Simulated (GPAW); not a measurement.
Entries from a set of simulations; values are calculated unless marked as measured.

```cif
data_cu10sn
_symmetry_space_group_name_H-M 'P 1'
_symmetry_Int_Tables_number 1
_cell_length_a 9.0000
_cell_length_b 9.0000
_cell_length_c 23.2000
_cell_angle_alpha 90.000
_cell_angle_beta 90.000
_cell_angle_gamma 90.000
_cell_volume 1879.20
loop_
_atom_site_label
_atom_site_type_symbol
_atom_site_fract_x
_atom_site_fract_y
_atom_site_fract_z
_atom_site_occupancy
Cu1 Cu 0.50000 0.50000 0.04957 1
Cu2 Cu 0.50000 0.50000 0.14871 1
Cu3 Cu 0.50000 0.50000 0.24784 1
Cu4 Cu 0.50000 0.50000 0.34698 1
Cu5 Cu 0.50000 0.50000 0.44612 1
Sn6 Sn 0.74307 0.50000 0.50000 1
Cu7 Cu 0.50000 0.50000 0.55388 1
Cu8 Cu 0.50000 0.50000 0.65302 1
Cu9 Cu 0.50000 0.50000 0.75216 1
Cu10 Cu 0.50000 0.50000 0.85129 1
Cu11 Cu 0.50000 0.50000 0.95043 1
_calc_subject 'A Cu chain with a Sn atom bridging one bond: transmission at several levels'
_calc_method 'GPAW LCAO, PAW setups; Landauer transmission from Green's functions with principal layers (ASE), zero bias (and 1 further level or step)'
_calc_program 'GPAW 26.7.0'
_calc_settings_of_one_run 'DZP basis, PBE, grid spacing 0.2 Å, smearing width 0.1 eV, energies (-2, 2, 0.05) eV, broadening 0.0001 eV, 1×1×4 SCF mesh, 16 k-points along the leads, period 6.9 Å, temperature 300 K, bias (0.1, 0.2, 0.5, 1, 1.5, 2) V'
_calc_cost '6 runs, 6.4 min in all on 1 thread of AMD EPYC 7R43, shared host (the runs of this entry)'
_calc_notes 'The geometry was built from estimated bond lengths and not relaxed, so the numbers describe this model structure. Spin-orbit coupling is left out, which matters for the heavy atoms here. The currents use the zero-bias T(E) throughout, which holds only while the bias is small against the distance to the nearest feature.'
_calc_conductance '0.940 G₀'
_calc_transmission_at_the_fermi_level_mean_of_the_spins '0.940'
```

[Logs are printed without paths, hosts, clocks, repeated set-up lines and the standing remarks that a program may print on its own settings, such as how far it seeks lower states.]

[Hosts, paths, dates, database ids (printed as entryN), source tags and the programs' standing remarks are cut or masked in the printed files.]
